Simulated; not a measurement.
## InCl3 monolayer: gap against applied field, fitted and tested on a withheld row

System: InCl3 monolayer, 6 Cl and 2 In in the cell. Cell as run: a = 6.459, b = 6.459, c = 20.914 Å, angles 90.0, 90.0, 120.0°, 8 atoms. From the study “InCl3 monolayer in a perpendicular field”.

Method: plane-wave DFT, PBE-D4, built-in PAW; response to a field along the normal, atoms held. The program's warnings: xc potential rough in thin density. Semilocal functionals give gaps that are too small, and excitons are not included. The field series itself is without spin-orbit coupling.

The smaller of the gaps on the path and on the k-mesh, counted as 0 under 0.03 eV; in a wide-gap layer a fall can come from a state in the tilted vacuum.

Results; the value marked ? is withheld:

| applied field (V/Å) | gap (eV) |
| --- | --- |
| -0.25 | 3.8325 |
| -0.03 | 3.8552 |
| 0 | 3.8556 |
| 0.03 | 3.8552 |
| 0.15 | ? |
| 0.25 | 3.8325 |

**Question.** Fit the rows given and predict the gap at applied field = 0.15 V/Å.

**Law.** A field shifts band edges to first order where they sit on different layers and to second order through mixing, so the gap is fitted as a parabola in the field. In symbols, E_g = c0 + c1 F + c2 F², with gap in eV.

**Fit.** Least squares on 5 rows gives c0 = 3.85555, c1 = 0 and c2 = -0.368883.

| applied field (V/Å) | computed | fit | computed − fit |
| --- | --- | --- | --- |
| -0.25 | 3.8325 | 3.83249 | 0.00001 |
| -0.03 | 3.8552 | 3.85522 | -0.00002 |
| 0 | 3.8556 | 3.85555 | 0.00005 |
| 0.03 | 3.8552 | 3.85522 | -0.00002 |
| 0.25 | 3.8325 | 3.83249 | 0.00001 |

The linear term is 0 eV per V/Å and the quadratic one -0.369 eV per (V/Å)².

**Prediction.** At applied field = 0.15 V/Å the law predicts 3.84725 eV. The computed value is 3.8472 eV, within one unit of its last digit of the prediction. The row lies between fitted rows, so this is an interpolation. The miss is of the size of the rounding of the printed values.

Measured cost of this study's runs, whether or not they are used above (PBE-D4, InCl3, 8 atoms, k-mesh 12×12×1, cutoff 420 eV), all on 4 threads of Intel Xeon 6975P-C (Granite Rapids), shared host:

| run | runs | wall time |
| --- | --- | --- |
| SCF, bands and DOS | 2 | 23 to 25 s each |
| SCF and bands | 4 | 15 s each |

[Hosts, paths, dates, database ids (printed as entryN), source tags and the programs' standing remarks are cut or masked in the printed files.]

[Maps of the electrostatic potential energy from the program leave out the sawtooth potential of an applied field or a dipole correction, so their vacuum need not be flat; planar profiles and work functions include it.]
